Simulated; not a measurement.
# Phonon-limited resistivity of CuAgW in the AlB2 type

The plan: relax CuAgW in the AlB2 type, check its phonons, and, if the lattice is stable, compute its Eliashberg function and ρ(T).

Calculated with an electronic-structure code; DFT LDA, scalar-relativistic, plane waves, PAW; PAW set soft_1.

The structure was built from a prototype and need not be the compound's stable phase.

## Step 1: Set-up

Symmetry: P-6m2, No. 187, hexagonal system. Conventional cell: a = 3.662 Å, b = 3.662 Å, c = 3.845 Å, α = 90.00°, β = 90.00°, γ = 120.00°. Nearest to W lie 6 Ag at 2.86 Å and 6 Cu at 2.86 Å. Cu has 3 Ag at 2.11 Å and 6 W at 2.86 Å nearest. Nearest to Ag lie 3 Cu at 2.11 Å and 6 W at 2.86 Å. Farther neighbours are not listed.

Coordinates:

```cif
data_structure
_symmetry_space_group_name_H-M 'P 1'
_symmetry_Int_Tables_number 1
_cell_length_a 3.6617
_cell_length_b 3.6617
_cell_length_c 3.8447
_cell_angle_alpha 90.000
_cell_angle_beta 90.000
_cell_angle_gamma 120.000
_cell_volume 44.64
loop_
_atom_site_label
_atom_site_type_symbol
_atom_site_fract_x
_atom_site_fract_y
_atom_site_fract_z
_atom_site_occupancy
W1 W 0.00000 0.00000 0.00000 1
Cu2 Cu 0.33333 0.66667 0.50000 1
Ag3 Ag 0.66667 0.33333 0.50000 1
```

## Step 2: Rough relaxation

Large forces or a large pressure at the start call for a first relaxation with loose thresholds.

Input file input.yaml:

```yaml
crystal:
  lattice:
    - [3.66166, 0.0, 0.0]
    - [-1.83083, 3.17109, 0.0]
    - [0.0, 0.0, 3.84475]
  atoms:
    - { symbol: W, position: [0.0, 0.0, 0.0] }
    - { symbol: Cu, position: [0.33333333, 0.66666667, 0.5] }
    - { symbol: Ag, position: [0.66666667, 0.33333333, 0.5] }
kpoints:
  mp_grid: { grid: [6, 6, 6] }
hamiltonian:
  xc: lda
  pseudopotentials: { kind: paw, paw: { folder: soft_1 }, xc_functional: pbe }
scf:
  occupations: { method: gaussian, width: 0.1 }
output:
  forces: true
  stress: true
  eigenvalues: true
relax:
  adjacent_minimum: "off"
  f_tol: 0.05
  max_steps: 80
  cell: { stress_tol: 0.5 }
```

On the command line:

```console
$ dft run input.yaml --threads 4 --pin off --max-ram 12288MiB --backend cpu --events-out ev --progress --plain --runs-dir out
```

Numbers of over 12 decimals in the logs are rounded to 6 here.

The program printed:

```text
The last accepted step is kept in <dir> (removed where the run ends without a failure and the disk answers)
Engine: dft, aarch64-unknown-linux-gnu
Pseudopotentials: kind: paw
Pseudopotential: W, paw, valence charge 14, recommended cutoff 420 eV (normal), soft_1/W.paw
Pseudopotential: Cu, paw, valence charge 19, recommended cutoff 420 eV (normal), soft_1/Cu.paw
Pseudopotential: Ag, paw, valence charge 19, recommended cutoff 420 eV (normal), soft_1/Ag.paw
Functional definition: SPW92
  exchange = slater_x
  correlation = pw_c
Crystal: 3 atoms, lattice volume = 44.643 Å³
Basis set: ecut = 420 eV, 877 PW (Γ)
Bands: 32, of which v1, the nominal top of the filled ones, is band 26 counted from 1 (25 counted from 0)
Symmetry: 12 space group operations
Space group: P-6m2 (ITA 187), of the structure as read, at distance tolerance 3.5e-5 Å
k-points: 28 of 216 (time reversal used)
Non-local potential: W, projectors of the file, l = 0: 3, l = 1: 2, l = 2: 2, l = 3: 1
Non-local potential: Cu, projectors of the file, l = 0: 3, l = 1: 2, l = 2: 3, l = 3: 1
Non-local potential: Ag, projectors of the file, l = 0: 3, l = 1: 2, l = 2: 2, l = 3: 1
PAW form: soft (Blöchl's): semilocal exchange-correlation on the pseudo side does not see the compensation charge
PAW frozen core: W, regenerated for the run's functional, and the local potential with it (the file was generated under x = pbe(κ = 0.804, μ = 0.219515), c = pbe(β = 0.066725))
PAW frozen core: Cu, regenerated for the run's functional, and the local potential with it (the file was generated under x = pbe(κ = 0.804, μ = 0.219515), c = pbe(β = 0.066725))
PAW frozen core: Ag, regenerated for the run's functional, and the local potential with it (the file was generated under x = pbe(κ = 0.804, μ = 0.219515), c = pbe(β = 0.066725))
PAW one-centre angular grid: W, 590 points (default); XC on 64 Gauss nodes
PAW one-centre angular grid: Cu, 590 points (default); XC on 64 Gauss nodes
PAW one-centre angular grid: Ag, 590 points (default); XC on 64 Gauss nodes
Initial density: superposition of atomic densities (chi_scale 0.1, normalization cell, long waves kept (reshape's long-wave potential 0.00 eV rms))
Initial wavefunctions: pseudopotential atomic-orbital guess
Functional: x = slater, c = lda
SCF iter   1: F=—  HF=-24140.269961 eV  |F-HF|=—  |Δ(HF+E_count)|=         —  Δρ=1.04e-1  dr2=4.42e0  ethr=3.10e-3  ⟨swp⟩=4.5  Hψ=2963  notcnv=0
preconditioner: auto → Kerker (q_TF=auto, 2.799 Å⁻¹)  [metal: Δε(μ)=0.044 eV  Ē_g=8.065 eV  σ=0.100 eV  W_gap=0.24  n_scr=20 (ndim 8)  ℏωp=29.4 eV  f_vac=0.000  D(μ)=2.91/eV (n_scr^D=28)]
SCF iter   2: F=—  HF=-24139.318358 eV  |F-HF|=—  |Δ(HF+E_count)|=   9.52e-1  Δρ=4.54e-2  dr2=1.27e0  ethr=3.10e-3  ⟨swp⟩=2.0  Hψ=1589  notcnv=0  defer=39
SCF iter   3: F=—  HF=-24138.987240 eV  |F-HF|=—  |Δ(HF+E_count)|=   3.31e-1  Δρ=3.08e-2  dr2=2.79e-1  ethr=2.45e-3  ⟨swp⟩=2.5  Hψ=1355  notcnv=0  defer=39
SCF iter   4: F=—  HF=-24138.916675 eV  |F-HF|=—  |Δ(HF+E_count)|=   7.06e-2  Δρ=5.69e-3  dr2=1.22e-2  ethr=5.37e-4  ⟨swp⟩=2.0  Hψ=1475  notcnv=0  defer=38
SCF iter   5: F=—  HF=-24138.917371 eV  |F-HF|=—  |Δ(HF+E_count)|=   6.96e-4  Δρ=2.13e-3  dr2=2.10e-3  ethr=2.34e-5  ⟨swp⟩=2.0  Hψ=1129  notcnv=0  defer=38
SCF iter   6: F=—  HF=-24138.916769 eV  |F-HF|=—  |Δ(HF+E_count)|=   6.02e-4  Δρ=6.51e-4  dr2=1.90e-4  ethr=4.03e-6  ⟨swp⟩=2.4  Hψ=1447  notcnv=0  defer=38
SCF iter   7: F=—  HF=-24138.916851 eV  |F-HF|=—  |Δ(HF+E_count)|=   8.16e-5  Δρ=1.92e-4  dr2=1.38e-5  ethr=3.65e-7  ⟨swp⟩=2.0  Hψ=1267  notcnv=0  defer=38
SCF iter   8: F=—  HF=-24138.916843 eV  |F-HF|=—  |Δ(HF+E_count)|=   7.32e-6  Δρ=5.90e-5  dr2=1.91e-6  ethr=2.65e-8  ⟨swp⟩=2.0  Hψ=1584  notcnv=0  defer=38
SCF iter   9: F=—  HF=-24138.916843 eV  |F-HF|=—  |Δ(HF+E_count)|=   5.52e-7  Δρ=1.45e-5  dr2=1.20e-7  ethr=3.66e-9  ⟨swp⟩=2.0  Hψ=1227  notcnv=0  defer=38
SCF iter  10: F=-24138.916843 eV  HF=-24138.916843 eV  |F-HF|=2.74e-9  |Δ(HF+E_count)|=   3.51e-8  Δρ=2.39e-6  dr2=4.19e-9  ethr=1.92e-10  ⟨swp⟩=9.0  Hψ=3273  notcnv=0
SCF 1 converged in 10 iterations: F = -24138.916843 eV  dr2 = 4.19e-9
  greatest PAW one-centre occupation: 1.001 electrons in one spin orbital (limit 2), on the Ag atom at site 2 (counted from 0), in its partial waves of l = 0
relax step   1: F+E_penalty+E_count = -24138.91684260 eV  Δ(F+E_penalty+E_count) = +0.000e0 eV  max|allowed force component| = 3.423e-16 eV/Å  Δτ_max = 0.0000 Å  P = +19.771 GPa  Ω = 44.643 Å³  (10 SCF iters, dr2 threshold 1.00e-7 eV, accepted)
Crystal: 3 atoms, lattice volume = 46.351 Å³
Basis set: ecut = 420 eV, 901 PW (Γ)
Initial density: handed on by an earlier stage of this run
Initial wavefunctions: those handed on with the density
iter 1 solved again at ethr=8.33e-5 eV; its pass at ethr=3.10e-3 eV (dr2=4.33e-2 eV) is discarded
SCF iter   1: F=—  HF=-24139.942083 eV  |F-HF|=—  |Δ(HF+E_count)|=         —  Δρ=1.13e-2  dr2=4.34e-2  ethr=8.33e-5  ⟨swp⟩=1.0  Hψ=4764  notcnv=0
preconditioner: auto → Kerker (q_TF=auto, 2.781 Å⁻¹)  [metal: Δε(μ)=0.059 eV  Ē_g=7.697 eV  σ=0.100 eV  W_gap=0.30  n_scr=20 (ndim 8)  ℏωp=28.9 eV  f_vac=0.000  D(μ)=2.77/eV (n_scr^D=20)]
SCF iter   2: F=—  HF=-24139.938646 eV  |F-HF|=—  |Δ(HF+E_count)|=   3.44e-3  Δρ=4.01e-3  dr2=7.37e-3  ethr=8.33e-5  ⟨swp⟩=2.0  Hψ=1037  notcnv=0
SCF iter   3: F=—  HF=-24139.937949 eV  |F-HF|=—  |Δ(HF+E_count)|=   6.97e-4  Δρ=2.95e-3  dr2=3.95e-3  ethr=1.42e-5  ⟨swp⟩=2.0  Hψ=1384  notcnv=0
SCF iter   4: F=—  HF=-24139.937312 eV  |F-HF|=—  |Δ(HF+E_count)|=   6.37e-4  Δρ=4.37e-4  dr2=6.41e-5  ethr=7.60e-6  ⟨swp⟩=1.1  Hψ=904  notcnv=0
SCF iter   5: F=—  HF=-24139.937394 eV  |F-HF|=—  |Δ(HF+E_count)|=   8.14e-5  Δρ=1.81e-4  dr2=2.37e-5  ethr=1.23e-7  ⟨swp⟩=2.0  Hψ=1281  notcnv=0
SCF iter   6: F=—  HF=-24139.937386 eV  |F-HF|=—  |Δ(HF+E_count)|=   7.67e-6  Δρ=6.54e-5  dr2=2.00e-6  ethr=4.55e-8  ⟨swp⟩=2.1  Hψ=1306  notcnv=0
SCF iter   7: F=—  HF=-24139.937386 eV  |F-HF|=—  |Δ(HF+E_count)|=   9.52e-8  Δρ=1.97e-5  dr2=2.38e-7  ethr=5.77e-10  ⟨swp⟩=5.0  Hψ=3724  notcnv=0
SCF iter   8: F=-24139.937386 eV  HF=-24139.937386 eV  |F-HF|=1.51e-8  |Δ(HF+E_count)|=   7.67e-8  Δρ=5.97e-6  dr2=2.58e-8  ethr=4.58e-10  ⟨swp⟩=4.1  Hψ=2798  notcnv=0
SCF 2 converged in 8 iterations: F = -24139.937386 eV  dr2 = 2.58e-8
relax step   2: F+E_penalty+E_count = -24139.93738578 eV  Δ(F+E_penalty+E_count) = -1.021e0 eV  max|allowed force component| = 4.626e-17 eV/Å  Δτ_max = 0.0000 Å  P = +3.010 GPa  Ω = 46.351 Å³  energy of the carried Pulay correction = -1.213e-3 eV  (8 SCF iters, dr2 threshold 3.00e-7 eV, accepted)
[...]
relax step   4: F+E_penalty+E_count = -24141.12740213 eV  Δ(F+E_penalty+E_count) = -5.877e-1 eV  max|allowed force component| = 9.869e-17 eV/Å  Δτ_max = 0.0000 Å  P = -0.110 GPa  Ω = 44.653 Å³  energy of the carried Pulay correction = -5.240e-4 eV  (8 SCF iters, dr2 threshold 3.00e-7 eV, accepted)
relax step   5: F+E_penalty+E_count = -24141.68324450 eV  Δ(F+E_penalty+E_count) = -5.558e-1 eV  max|allowed force component| = 2.066e-16 eV/Å  Δτ_max = 0.0000 Å  P = +0.785 GPa  Ω = 43.445 Å³  energy of the carried Pulay correction = +6.995e-5 eV  (8 SCF iters, dr2 threshold 3.00e-7 eV, accepted)
relax step   6: F+E_penalty+E_count = -24142.20935014 eV  Δ(F+E_penalty+E_count) = -5.261e-1 eV  max|allowed force component| = 1.480e-16 eV/Å  Δτ_max = 0.0000 Å  P = +2.787 GPa  Ω = 42.204 Å³  energy of the carried Pulay correction = +7.031e-4 eV  (7 SCF iters, dr2 threshold 3.00e-7 eV, accepted)
relax step   7: F+E_penalty+E_count = -24142.61598027 eV  Δ(F+E_penalty+E_count) = -4.066e-1 eV  max|allowed force component| = 6.399e-17 eV/Å  Δτ_max = 0.0000 Å  P = +5.229 GPa  Ω = 41.097 Å³  energy of the carried Pulay correction = +1.266e-3 eV  (6 SCF iters, dr2 threshold 3.00e-7 eV, accepted)
relax step   8: F+E_penalty+E_count = -24142.85619917 eV  Δ(F+E_penalty+E_count) = -2.402e-1 eV  max|allowed force component| = 7.710e-17 eV/Å  Δτ_max = 0.0000 Å  P = +2.548 GPa  Ω = 41.110 Å³  energy of the carried Pulay correction = +1.099e-3 eV  (6 SCF iters, dr2 threshold 3.00e-7 eV, accepted)
relax step   9: F+E_penalty+E_count = -24142.85976393 eV  Δ(F+E_penalty+E_count) = -3.565e-3 eV  max|allowed force component| = 1.947e-17 eV/Å  Δτ_max = 0.0000 Å  P = -1.883 GPa  Ω = 41.807 Å³  energy of the carried Pulay correction = +6.124e-4 eV  (6 SCF iters, dr2 threshold 3.00e-7 eV, accepted)
relax step  10: F+E_penalty+E_count = -24142.86279427 eV  Δ(F+E_penalty+E_count) = -3.030e-3 eV  max|allowed force component| = 3.200e-17 eV/Å  Δτ_max = 0.0000 Å  P = -0.025 GPa  Ω = 41.507 Å³  energy of the carried Pulay correction = +8.178e-4 eV  (6 SCF iters, dr2 threshold 3.00e-7 eV, accepted)
relax step  11: F+E_penalty+E_count = -24142.93315093 eV  Δ(F+E_penalty+E_count) = -7.036e-2 eV  max|allowed force component| = 3.161e-17 eV/Å  Δτ_max = 0.0000 Å  P = +2.659 GPa  Ω = 41.507 Å³  stress off target by 3.88e0 GPa  SCF on the basis re-selected at this cell (its energy is not comparable with the rows above)  (6 SCF iters)
relax step  12: F+E_penalty+E_count = -24142.94042912 eV  Δ(F+E_penalty+E_count) = -7.278e-3 eV  max|allowed force component| = 2.853e-17 eV/Å  Δτ_max = 0.0000 Å  P = +0.584 GPa  Ω = 41.921 Å³  energy of the carried Pulay correction = -2.120e-4 eV  (6 SCF iters, dr2 threshold 3.00e-7 eV, accepted)
relax step  13: F+E_penalty+E_count = -24142.94070741 eV  Δ(F+E_penalty+E_count) = -2.783e-4 eV  max|allowed force component| = 9.637e-18 eV/Å  Δτ_max = 0.0000 Å  P = +0.035 GPa  Ω = 42.032 Å³  energy of the carried Pulay correction = -2.688e-4 eV  (6 SCF iters, dr2 threshold 3.00e-7 eV, accepted)
iter 1 solved again at ethr=2.36e-8 eV; its pass at ethr=3.10e-3 eV (dr2=1.23e-5 eV) is discarded
SCF iter   1: F=—  HF=-24142.940906 eV  |F-HF|=—  |Δ(HF+E_count)|=         —  Δρ=6.80e-4  dr2=4.05e-6  ethr=2.36e-8  ⟨swp⟩=3.0  Hψ=5481  notcnv=0
preconditioner: auto → none  [metal: Δε(μ)=0.045 eV  Ē_g=8.631 eV  σ=0.100 eV  W_gap=0.25  n_scr=8 (ndim 8)  ℏωp=30.3 eV  f_vac=0.000  D(μ)=1.98/eV (n_scr^D=14)]
SCF iter   2: F=—  HF=-24142.940970 eV  |F-HF|=—  |Δ(HF+E_count)|=   6.42e-5  Δρ=3.40e-4  dr2=1.01e-6  ethr=7.78e-9  ⟨swp⟩=1.0  Hψ=896  notcnv=0
iter 3 did not close the SCF: its close was put off for the readings that it lacked (scf_convergence_deferred on its scf_iter line)
SCF iter   3: F=-24142.940990 eV  HF=-24142.940990 eV  |F-HF|=2.40e-9  |Δ(HF+E_count)|=   1.99e-5  Δρ=3.10e-6  dr2=2.53e-9  ethr=1.94e-9  ⟨swp⟩=1.0  Hψ=896  notcnv=0
iter 4 did not close the SCF: its close was put off for the readings that it lacked (scf_convergence_deferred on its scf_iter line)
SCF iter   4: F=-24142.940990 eV  HF=-24142.940990 eV  |F-HF|=2.18e-11  |Δ(HF+E_count)|=  5.93e-10  Δρ=3.90e-7  dr2=1.76e-11  ethr=4.87e-12  ⟨swp⟩=2.0  Hψ=1449  notcnv=0
iter 5 did not close the SCF: its close was put off for the readings that it lacked (scf_convergence_deferred on its scf_iter line)
SCF iter   5: F=-24142.940990 eV  HF=-24142.940990 eV  |F-HF|=7.28e-12  |Δ(HF+E_count)|=  7.28e-12  Δρ=2.06e-7  dr2=8.20e-12  ethr=1.00e-12  ⟨swp⟩=1.0  Hψ=896  notcnv=0
SCF iter   6: F=-24142.940990 eV  HF=-24142.940990 eV  |F-HF|=7.28e-12  |Δ(HF+E_count)|=    0.00e0  Δρ=7.04e-8  dr2=1.29e-12  ethr=1.00e-12  ⟨swp⟩=1.1  Hψ=1910  notcnv=0
SCF 14 converged in 6 iterations: F = -24142.940990 eV  dr2 = 1.29e-12
relax step  14: F+E_penalty+E_count = -24142.94099010 eV  Δ(F+E_penalty+E_count) = -2.827e-4 eV  max|allowed force component| = 9.637e-18 eV/Å  Δτ_max = 0.0000 Å  P = +0.033 GPa  Ω = 42.032 Å³  stress off target by 8.44e-2 GPa  SCF on the basis re-selected at this cell (its energy is not comparable with the rows above)  (6 SCF iters)
basis re-selected at this cell: Δ(F+E_penalty+E_count) = -2.827e-4 eV, ΔP = -0.001 GPa vs the last step (what re-selecting the basis moved, of the pressure what is left beyond the Pulay correction that the steps carried, after the strain that the cell walked since its last selection, with what the two solves' SCF thresholds leave and, on support functions, any second-order correction that the steps lacked; it is no m [...]
SCF converged after 6 iterations
Free energy (F): -24142.940990 eV
Harris-Foulkes:  -24142.940990 eV  (|F-HF|=7.28e-12)
Internal energy: -24142.931097 eV  (E = F + TS)
E sigma→0 (E₀):  -24142.936044 eV
Entropy (-TS):   -0.009893 eV (-3.298 meV/atom)
Fermi energy:    20.425100 eV
--- Per-component energies (eV) ---
  E_band       = -614.356145
  E_kinetic    = 1154.466614
  E_local      = -7258.353649  (includes V_loc(G=0)·N_el)
  E_nonlocal   = 908.135861
  E_hartree    = 3254.316174
  E_xc         = -495.131455
  E_vxc        = -524.944273  (∫ρ·V_xc dr)
  E_paw        = -13888.266548  (= ΣΔE_a)
  E_vpaw       = -1402.294358  (= ΣTr[D̂ρ^β])
  E_aug_tail   = 0.001185  (compensation charges beyond the density's cutoff)
  E_ewald      = -7819.556997
  E_core_change = 1.457718  (= ΣΔE_core)
  E_smearing   = -0.009893  (= −TS)
  E_closure    = 0.000000  (closes the sum)
  Σ components = -24142.940990   (vs F -24142.940990, Δ=0.00e0)
--- Forces (eV/Å), atoms counted from 1 ---
  atom   1  W      0.00000000    -0.00000000     0.00000000
  atom   2  Cu    -0.00000000     0.00000000     0.00000000
  atom   3  Ag    -0.00000000    -0.00000000    -0.00000000
  max |Σ_I F_I| component: 6.94e-18 eV/Å
--- Stress (GPa, compression-positive) ---
        0.084441       0.000000       0.000000
        0.000000       0.084441      -0.000000
        0.000000      -0.000000      -0.068499
  P = ⅓ Tr σ = 0.0335 GPa (0.335 kbar)
--- Band table (eV; the first three rows and the last of 28) ---
  k-point 0: bands = [... 22 lower, 17.5109, 17.5109, 17.6293, 17.6293, 23.5175, 23.5175, 24.5504, 25.4606, ... 2 higher]
  k-point 1: bands = [... 22 lower, 17.1388, 18.1823, 18.7952, 18.7952, 21.5924, 21.5924, 24.8381, 27.4446, ... 2 higher]
  k-point 2: bands = [... 22 lower, 17.3915, 19.9331, 19.9331, 20.6047, 20.6047, 21.1685, 25.7439, 26.3692, ... 2 higher]
  k-point 27: bands = [... 22 lower, 18.5861, 18.6049, 19.1321, 19.3713, 21.8917, 22.5086, 24.0812, 24.3283, ... 2 higher]
--- Relaxed structure (12 steps of the walk, 12 accepted, 2 SCFs on fresh bases) ---
  F+E_penalty+E_count = -24142.94099010 eV   max|allowed force component| = 9.637e-18 eV/Å   (the final SCF, on the basis selected at the relaxed cell)
  cell:  # Å, volume = 42.0325 Å³
    - [4.360793, 0, 0]
    - [-2.180397, 3.776558, -8.522170535392442e-18]
    - [0, -1.0332602407810907e-17, 2.552251]
  atoms:
    - { symbol: W, position: [0, 0, 0] }
    - { symbol: Cu, position: [0.333333, 0.666667, 0.500000] }
    - { symbol: Ag, position: [0.666667, 0.333333, 0.500000] }
```

It took 19 s on 4 threads of Arm Neoverse V1, shared host; peak memory 0.4 GiB; 66 s of CPU time.

Step by step:

```
step  energy less that of the first step (eV)  largest force component (eV/Å)  pressure (GPa)  volume (Å³)
   1                                   0.0000                          0.0000           19.77        44.64
   2                                  -1.0205                          0.0000            3.01        46.35
   3                                  -1.6228                          0.0000            0.53        45.67
   4                                  -2.2106                          0.0000           -0.11        44.65
   5                                  -2.7664                          0.0000            0.78        43.44
   6                                  -3.2925                          0.0000            2.79        42.20
   7                                  -3.6991                          0.0000            5.23        41.10
   8                                  -3.9394                          0.0000            2.55        41.11
   9                                  -3.9429                          0.0000           -1.88        41.81
  10                                  -3.9460                          0.0000           -0.02        41.51
 11*                                  -4.0163                          0.0000            2.66        41.51
  12                                  -4.0236                          0.0000            0.58        41.92
  13                                  -4.0239                          0.0000            0.03        42.03
 14*                                  -4.0241                          0.0000            0.03        42.03
```

Relaxation steps marked * repeat the geometry before them on a plane-wave basis chosen anew for their cell, so energy and pressure can jump there.

The run keeps the 12 symmetry operations that it works with, so distortions that break them were not tested.

```
     cell as run  before  after   change
           a (Å)   3.662  4.361  +19.1 %
           b (Å)   3.662  4.361  +19.1 %
           c (Å)   3.845  2.552  -33.6 %
volume (Å³/atom)   14.88  14.01   -5.8 %
```

The relaxed structure:

```cif
data_structure
_symmetry_space_group_name_H-M 'P 1'
_symmetry_Int_Tables_number 1
_cell_length_a 4.3608
_cell_length_b 4.3608
_cell_length_c 2.5523
_cell_angle_alpha 90.000
_cell_angle_beta 90.000
_cell_angle_gamma 120.000
_cell_volume 42.03
loop_
_atom_site_label
_atom_site_type_symbol
_atom_site_fract_x
_atom_site_fract_y
_atom_site_fract_z
_atom_site_occupancy
W1 W 0.00000 0.00000 0.00000 1
Cu2 Cu 0.33333 0.66667 0.50000 1
Ag3 Ag 0.66667 0.33333 0.50000 1
```

Numbers from this step:

```
pressure          : 0.03346 GPa
volume per atom   : 14.01 Å³/atom
metallic on mesh  : yes
gap on the k-mesh : 0 eV
```

The largest force is now zero by symmetry and the largest stress component 0.084 GPa.

[end of part 1 of 4]

[Logs are printed without paths, hosts, clocks, repeated set-up lines and the standing remarks that a program may print on its own settings, such as how far it seeks lower states.]

[Hosts, paths, dates, database ids (printed as entryN), source tags and the programs' standing remarks are cut or masked in the printed files.]
